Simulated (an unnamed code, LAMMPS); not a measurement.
# Hybrid functionals on glassy Na2MgSi3O8 (112 atoms), part 4 of 4

Aim: see how levels and forces of glassy Na2MgSi3O8 (112 atoms) change from semilocal to hybrid functionals, and at what cost.

unnamed code; Kohn-Sham DFT, PBE, PAW (set soft_2), plane waves.

The cell: 8 Mg, 16 Na, 64 O and 24 Si. The quench rate of 10 K/ps far exceeds what a furnace or splat quench reaches. The network of bonds at the start is that of the classical potential that made the cell. The Brillouin zone is sampled at Γ only, in a cell whose shortest periodic width is 11 Å.

So far. Step 8 (Functional PBEsol): Forces differ from the reference by 53 meV/Å r.m.s., 4.0 % of their size; the pressure by -2.8 GPa and the gap by -0.045 eV. Step 9 (Functional B3LYP): Forces differ from the reference by 158 meV/Å r.m.s., 12 % of their size; the pressure by -3.1 GPa and the gap by +1.9 eV. It took 42 s and 17 cycles; the reference's time can't be set against it, since the two runs asked for unlike analyses.

**11. What the reference run shows**

The comparisons rest on this run, so its electronic structure is set out here.

Neighbours are counted within 2.12 Å (O-Si), 2.98 Å (O-Na), 2.62 Å (O-Mg).

Length of the force by element and coordination:

```
element  coordination  atoms  mean length of the force (eV/Å)  spread  least   most
     Mg           all      8                             1.10   0.479  0.339   1.53
     Mg             3      1                             1.48       0   1.48   1.48
     Mg             4      5                             1.03   0.506  0.339   1.51
     Mg             5      1                            0.660       0  0.660  0.660
     Mg             6      1                             1.53       0   1.53   1.53
     Na           all     16                            0.738   0.346  0.375   1.48
     Na             4      3                            0.762   0.291  0.485   1.16
     Na             5      7                            0.647   0.249  0.410   1.21
     Na             6      5                            0.878   0.458  0.375   1.48
     Na             7      1                            0.604       0  0.604  0.604
      O           all     64                             1.84    1.33  0.380   7.14
      O             2     11                             1.39   0.594  0.500   2.42
      O             3     24                             2.22    1.73  0.414   7.14
      O             4     25                             1.72    1.08  0.380   5.10
      O             5      4                             1.55   0.691   1.01   2.73
     Si           all     24                             2.93    1.43  0.258   5.46
```

Löwdin charges by element and coordination (they lack the spilled electrons, 0.062 e an atom on average):

```
element  coordination  atoms  mean charge (e)  spread   least    most
     Mg           all      8             1.62  0.0139    1.59    1.63
     Mg             3      1             1.63       0    1.63    1.63
     Mg             4      5             1.62  0.0071    1.61    1.63
     Mg             5      1             1.61       0    1.61    1.61
     Mg             6      1             1.59       0    1.59    1.59
     Na           all     16            0.777   0.016   0.751   0.803
     Na             4      3            0.766  0.0144   0.755   0.786
     Na             5      7            0.780  0.0185   0.751   0.803
     Na             6      5            0.778  0.0102   0.768   0.793
     Na             7      1            0.788       0   0.788   0.788
      O           all     64           -0.920    0.12   -1.34  -0.766
      O             2     11           -0.801  0.0178  -0.826  -0.766
      O             3     24           -0.878   0.093   -1.05   -0.79
      O             4     25           -0.980  0.0864   -1.07  -0.816
      O             5      4            -1.12   0.139   -1.34  -0.974
     Si           all     24             1.69  0.0429    1.60    1.77
```

Density of states as counts of states in windows of 1 eV (from the Fermi level), total and the larger projections:

```
from (eV)  to (eV)  total   O p  Si p
      -14      -12    0.0   0.0   0.0
      -12      -11    0.7   0.5   0.0
      -11      -10   11.3   7.5   0.7
      -10       -9   12.1   8.3   1.0
       -9       -8   16.5  12.0   2.3
       -8       -7   21.6  16.4   4.2
       -7       -6   22.3  17.3   2.8
       -6       -5   50.9  42.1   4.3
       -5       -4   60.2  53.1   3.0
       -4       -3   68.6  63.5   1.9
       -3       -2   73.4  69.4   1.5
       -2       -1   39.1  37.4   0.4
       -1        0    6.5   6.1   0.1
        0        1    0.9   0.8   0.0
        1        2    0.0   0.0   0.0
        2        3    2.8   0.2   0.1
        3        4    5.2   0.6   0.3
        4        5   14.1   1.5   1.6
```

The curve was stored every 0.100 eV, coarse against its broadening of 0.08 eV, so these counts are rough.

With fixed occupations the program's Fermi level is the highest filled level; weight inside the gap is the broadening of levels at its edges.

Between -26 and -14 eV lie 224 more states.

The stored curve holds about 608 of the 704 electrons; the rest, give or take the few that broadening carries across the Fermi level, lie in deeper levels below its range.

The levels nearest the highest filled one (over half full), pooled over k-points and spins:

```
level less the highest filled one (eV)  occupation
                                 -1.16           2
                                 -1.15           2
                                -0.968           2
                                -0.687           2
                                -0.419           2
                                     0           2
                                  2.16           0
                                  3.02           0
                                  3.76           0
                                  3.86           0
                                  4.19           0
                                  4.28           0
```

Electrostatic potential energy in the bc plane at fractional x = 0.494, with atoms of Mg and Na and O and Si within 0.2 Å of it. With pseudopotentials it is smooth inside the atoms' cores, unlike the true potential.

Ten even steps from '_' (-46 eV) to '@' (10 eV), each cell a mean:
```
##==--**##--..::++%%@@@@@@@@@@@@%%####%%@@@@@@@@@@@@@@%%%%##%%%%
**::..==++______::##@@@@@@@@@@@@##==--**%%@@@@@@@@@@%%##--::--**
##****##**::__..==%%@@@@@@@@@@@@%%**++##%%@@@@@@@@@@%%==______--
%%@@@@@@%%##****%%@@@@@@@@@@@@@@@@%%%%%%@@@@@@@@@@@@%%++..____==
@@@@@@@@@@@@@@@@@@@@@@@@@@@@@@@@@@@@@@@@@@@@@@@@@@@@@@%%**++++##
##@@@@@@@@@@@@@@@@@@@@@@@@@@####%%@@%%%%%%%%@@@@@@@@@@@@%%==..::
**@@@@@@@@@@@@@@@@@@@@@@@@@@##**%%%%**--::++%%@@@@@@@@@@@@==..::
%%@@@@@@@@@@@@@@@@@@@@@@@@@@@@@@@@%%==____..**%%@@@@@@@@@@%%**##
%%%%@@@@@@@@@@@@@@@@@@@@@@@@@@@@@@%%**::..==##@@@@@@@@@@@@@@@@@@
%%%%%%%%****%%@@@@@@@@@@@@@@@@@@@@@@%%####%%%%@@@@@@@@@@@@@@@@%%
%%%%%%++..__==%%%%%%%%@@@@@@@@@@@@@@@@@@##====##@@@@@@@@@@@@@@@@
@@@@@@**::..==########**++%%@@@@@@@@@@@@==____==%%@@@@@@@@@@@@@@
@@@@@@@@%%%%%%%%##%%++..__--%%@@@@@@@@@@##==--**%%%%@@@@%%##%%@@
%%%%%%@@@@@@@@@@@@@@**::..==%%@@@@@@@@@@@@%%##++++**%%@@@@%%@@%%
####%%%%@@@@@@@@@@@@@@%%##%%%%@@@@@@@@@@@@@@##++++**%%@@@@@@@@%%
####%%@@@@@@@@@@@@@@@@@@@@%%%%@@@@@@@@@@@@@@%%##++++%%@@@@@@%%%%
%%%%%%##**@@@@@@@@@@@@@@@@@@@@@@@@@@@@@@@@@@@@++....==@@@@@@%%%%
%%@@%%++==##@@@@@@@@@@@@@@@@@@@@@@@@@@%%%%%%%%**----**@@@@%%%%%%
%%@@@@%%##%%@@@@@@@@@@@@@@@@@@@@@@@@##==::--**%%%%%%@@@@##==::++
##@@@@@@@@@@@@%%@@@@@@@@@@@@@@@@@@%%**______==%%@@@@@@%%**____..
%%@@@@@@@@@@@@@@@@@@@@@@@@@@@@@@@@%%##--....++%%@@@@@@@@##==::++
@@@@@@@@@@@@@@@@@@@@@@@@@@@@%%****%%%%%%####%%@@@@@@@@@@%%%%%%%%
@@@@@@@@@@@@@@%%%%@@@@@@@@@@@@####@@@@@@@@@@@@@@@@@@@@@@@@@@@@@@
@@@@@@@@@@%%####%%@@@@@@@@@@@@@@@@@@@@@@@@@@@@@@@@@@@@@@@@@@@@@@
```
Columns run along b (11.2 Å; values clipped at the 3rd and 97th percentile), rows up along c (11.2 Å). Atoms in or near the plane, at fractional coordinates: Mg at (0.64, 0.17), Mg at (0.62, 0.68), Na at (0.94, 0.18), O at (0.38, 0.46), O at (0.15, 0.54), O at (0.68, 0.51), O at (0.95, 0.74), Si at (0.92, 0.88), Si at (0.20, 0.92).

Valence density in the bc plane at fractional x = 0.494, with atoms of Mg and Na and O and Si within 0.2 Å of it. It is the smooth field of the valence electrons, not physical close to the nuclei.

Ten steps, logarithmic in the rise over the least value, from '0' (0 e/Å³) to '9' (22 e/Å³), each cell a mean:
```
35542112210000001221000000001111
46653100110000002553000000111112
34432111211000001442000000111012
11111111110000000110000000011112
21000000000001121000000000012343
41000000000012443100000000012566
42000000000012443226640000012566
21000000000001222149971000001344
10011110000000000026751000000111
00134431000000000001222100000000
01257753111111000002455420001100
01246653123443100002577521112221
00123321124676310001455421123431
10001100024665310000122211123321
11000000002333110000011222111111
01111100000111011111001344310000
01244310000000001121112466520000
01355421000000000111112456421110
11234311000000000014652233212665
20011110000000001027994000004897
10000001100000222215872000002565
00000012210001344311110000000010
00000123320001344210000000000000
12211123310000122100000000000000
```
Columns run along b (11.2 Å), rows up along c (11.2 Å). Atoms in or near the plane, at fractional coordinates: Mg at (0.64, 0.17), Mg at (0.62, 0.68), Na at (0.94, 0.18), O at (0.38, 0.46), O at (0.15, 0.54), O at (0.68, 0.51), O at (0.95, 0.74), Si at (0.92, 0.88), Si at (0.20, 0.92).

Mean Löwdin charges: Mg +1.62, Na +0.78, O -0.92, Si +1.69 e (they miss 0.99 % of the electrons, so they add up to more than the cell's charge).

**12. Distances and neighbours**

These statistics describe the geometry on which the runs were made.

Density 2.67 g/cm³, 12.55 Å³ an atom.

g(r), total and by pair (bins of 0.2 Å):

```
r (Å)  total   O-O   O-Si  O-Na  O-Mg  Si-Si  Si-Na
 1.40   0.08  0.00   0.34  0.00  0.00   0.00   0.00
 1.60   3.03  0.00  12.36  0.00  0.00   0.00   0.00
 1.80   0.22  0.00   0.58  0.00  0.93   0.00   0.00
 2.00   0.45  0.00   0.00  0.00  5.46   0.00   0.00
 2.20   0.43  0.00   0.00  1.74  1.58   0.00   0.00
 2.40   0.54  0.13   0.07  2.56  0.76   0.00   0.00
 2.60   1.90  4.45   0.00  2.38  0.15   0.00   0.00
 2.80   0.68  1.31   0.00  0.77  0.00   0.00   0.19
 3.00   0.89  0.93   0.24  0.36  0.59   2.10   2.41
 3.20   1.06  1.04   0.28  0.80  0.21   4.05   3.00
 3.40   1.00  0.93   1.09  0.79  0.38   0.35   1.76
 3.60   1.06  0.79   1.26  1.23  1.10   0.30   2.15
 3.80   0.97  0.64   1.67  0.68  0.84   0.93   0.89
 4.00   1.12  0.87   1.59  1.12  1.36   0.83   1.19
 4.20   1.09  0.71   1.81  1.05  1.26   1.10   0.83
 4.40   1.06  0.74   1.54  0.96  1.69   1.30   0.60
 4.60   0.98  0.86   0.73  1.41  1.58   1.00   0.82
 4.80   1.07  1.22   0.62  1.50  1.34   1.17   0.70
 5.00   1.04  1.58   0.66  1.03  0.61   0.61   0.75
 5.20   0.95  1.36   0.68  0.73  0.89   1.00   0.54
 5.40   0.98  1.10   0.89  0.77  1.12   1.00   1.00
```

Bonds by pair of elements; cutoffs follow the first minimum of g(r), held within bounds set by covalent radii, and pairs that aren't listed don't count as bonded:

```
pair A-B  cutoff (Å)  bonds  mean length (Å)  spread (Å)  shortest (Å)  B about A  A about B
    O-Si        2.12     96             1.62       0.058          1.48        1.5          4
    O-Na        2.98     84             2.49       0.183          2.12       1.31       5.25
    O-Mg        2.62     34             2.08       0.152          1.89      0.531       4.25
```

How many atoms have how many bonded neighbours:

```
element  mean   2   3   4  5  6  7
     Mg  4.25   0   1   5  1  1  0
     Na  5.25   0   0   3  7  5  1
      O  3.34  11  24  25  4  0  0
     Si     4   0   0  24  0  0  0
```

Oxygen atoms by the number of network formers (Si, P, Ge, B, Al, As, Ga) bound to them:

```
network formers bound to O  O atoms  per cent
                         0        1       1.6
                         1       30      46.9
                         2       33      51.6
```

Network units: each former by its oxygen neighbours and how many of them bridge to another former:

```
former  O neighbours  bridging O  atoms
    Si             4           1      2
    Si             4           2      5
    Si             4           3     14
    Si             4           4      3
```

Rings of the network by King's shortest-path rule, up to 12 atoms, one path for each pair of neighbours; H, halogens, alkali and alkaline-earth atoms are left out, and the last column divides by all other atoms, bonded or not:

```
ring size (atoms)  rings  per network atom
                8      2             0.023
               10      2             0.023
               12      2             0.023
```

For some of the pairs, g(r) has its first main peak near 2.6 Å (O-O), 1.6 Å (O-Si), 2.4 Å (O-Na), 2.0 Å (O-Mg), 3.1 Å (Si-Si) and 3.1 Å (Si-Na). By these cutoffs 62 % of Mg atoms have 4, 44 % of Na atoms have 5, 39 % of O atoms have 4 and all Si atoms have 4 bonded neighbours. 52 % of the oxygens bridge two formers (Si) and 47 % are non-bridging; 2 % join none. The commonest Si unit has 4 oxygens, 3 of them shared with other formers (14 of 24 atoms). Rings of 8, 10 and 12 atoms are the most common (33 % each of those counted); sizes run from 8 to 12, where the search stops.

Local excerpt of 11 atoms (numbers count through the whole input) about O36, which has 5 bonded neighbours where the commonest count for O is 4; x, y, z are measured from there.

```
atom      x      y      z  distance (Å)  bonds  Löwdin charge (e)     Fx     Fy  Fz (eV/Å)
 O36   0.00   0.00   0.00          0.00      5              -1.34   0.72  -0.69      -0.65
 Mg4  -1.08   1.54   0.27          1.90      5               1.61  -0.39   0.49      -0.21
 Mg6   1.73  -0.42  -0.85          1.98      4               1.61  -0.57   0.18       1.21
Na16  -1.98  -0.89   0.86          2.33      5               0.76   0.91  -0.71      -0.36
Na10  -0.67  -0.80  -2.10          2.34      5               0.79  -0.65  -0.01      -0.13
Na22   1.35  -1.15   1.86          2.57      4               0.76  -0.12   0.29      -0.56
 O73   0.55   2.35   1.92          3.09      3              -0.81  -1.47  -0.23      -0.86
 O76  -2.84   1.04  -0.63          3.09      4              -1.05   1.79   0.53       2.50
 O85   1.76   0.20  -2.68          3.21      5              -1.04   1.22  -1.35       2.04
 O67  -1.87   1.37   2.29          3.26      4              -0.99  -1.30  -0.69      -2.76
 O39   2.43  -2.19  -0.17          3.28      4              -1.01  -1.27   2.20      -0.52
```

The column of bonds counts only the pairs O-Si within 2.12 Å, O-Na within 2.98 Å, O-Mg within 2.62 Å; other neighbours, such as metal atoms beside each other in a compound, aren't counted, and periodic images can show an atom twice.

**13. Outcome**

```
free energy per atom                             : -811.2512 eV/atom
pressure                                         : 4.295 GPa
r.m.s. force component                           : 1.344 eV/Å
gap (highest filled to lowest empty level) : 2.155 eV
wall time of the 7 DFT runs                      : 2.3 min
```

In order of size, the gap is 2.03 eV (LDA), 2.11 eV (PBEsol), 2.16 eV (PBE), 2.68 eV (r2SCAN), 3.70 eV (HSE06), 4.05 eV (B3LYP) and 4.46 eV (PBE0). Among the changes of functional, dispersion, potentials or spin set against this reference, functional PBE0 moves the forces most, by 177 meV/Å r.m.s. (13 %). The gap changes by +1.54 eV with HSE06.

Between filled and empty levels lie 2.16 eV (at Γ alone); a semilocal functional tends to put such gaps too low. In a disordered cell it changes from sample to sample, and tail or defect levels can set it. With the cutoffs above, 62 % of Mg atoms have 4, 44 % of Na atoms have 5, 39 % of O atoms have 4 and all Si atoms have 4 bonded neighbours. 52 % of the oxygens bridge two formers (Si) and 47 % are non-bridging; 2 % join none.

Caveats: The force components of 1.3 eV/Å r.m.s. reflect the temperature of the frame as well as the gap between the generating potential and DFT. The pressure of 4.3 GPa is that of one thermal frame, in which the classical model's bond lengths enter as well as the volume, without the kinetic term.

Calculation beside experiment:

```
            quantity  measured  this cell  difference    method of the measurement
number of O about Mg       4.5       4.25      -5.6 %  25Mg MAS/3QMAS NMR (35.2 T)
```

The cell differs from the measured neighbour counts by up to 5.6 %. The network comes from the model that made the cell; DFT did not move the atoms, so distances and counts test that model. Our coordination numbers hang on a cutoff, and experiments count neighbours in their own ways.

Measured cost of this study's runs, whether or not they are used above (Na2MgSi3O8, 112 atoms), on shared hosts:

| program | run | level | k-mesh | cutoff | hardware | wall time |
| --- | --- | --- | --- | --- | --- | --- |
| unnamed code | SCF and DOS | PBE | 1×1×1 | 420 eV | 1 × NVIDIA H100 80GB HBM3 with 5 threads of AMD EPYC 7R13 (Zen 3) | 4.2 s |
| unnamed code | SCF and DOS | HSE06 | 1×1×1 | 420 eV | 1 × NVIDIA H100 80GB HBM3 with 5 threads of AMD EPYC 7R13 (Zen 3) | 42 s |
| unnamed code | SCF and DOS | r2SCAN | 1×1×1 | 500 eV | 1 × NVIDIA H100 80GB HBM3 with 5 threads of AMD EPYC 7R13 (Zen 3) | 4.2 s |
| unnamed code | SCF and DOS | LDA | 1×1×1 | 420 eV | 1 × NVIDIA H100 80GB HBM3 with 5 threads of AMD EPYC 7R13 (Zen 3) | 3.1 s |
| unnamed code | SCF and DOS | PBE0 | 1×1×1 | 420 eV | 1 × NVIDIA H100 80GB HBM3 with 5 threads of AMD EPYC 7R13 (Zen 3) | 42 s |
| unnamed code | SCF and DOS | PBEsol | 1×1×1 | 420 eV | 1 × NVIDIA H100 80GB HBM3 with 5 threads of AMD EPYC 7R13 (Zen 3) | 3.3 s |
| unnamed code | SCF and DOS | B3LYP | 1×1×1 | 420 eV | 1 × NVIDIA H100 80GB HBM3 with 5 threads of AMD EPYC 7R13 (Zen 3) | 42 s |

[Logs are printed without paths, hosts, clocks, repeated set-up lines and the standing remarks that a program may print on its own settings, such as how far it seeks lower states.]

[Hosts, paths, dates, database ids (printed as entryN), source tags and the programs' standing remarks are cut or masked in the printed files.]
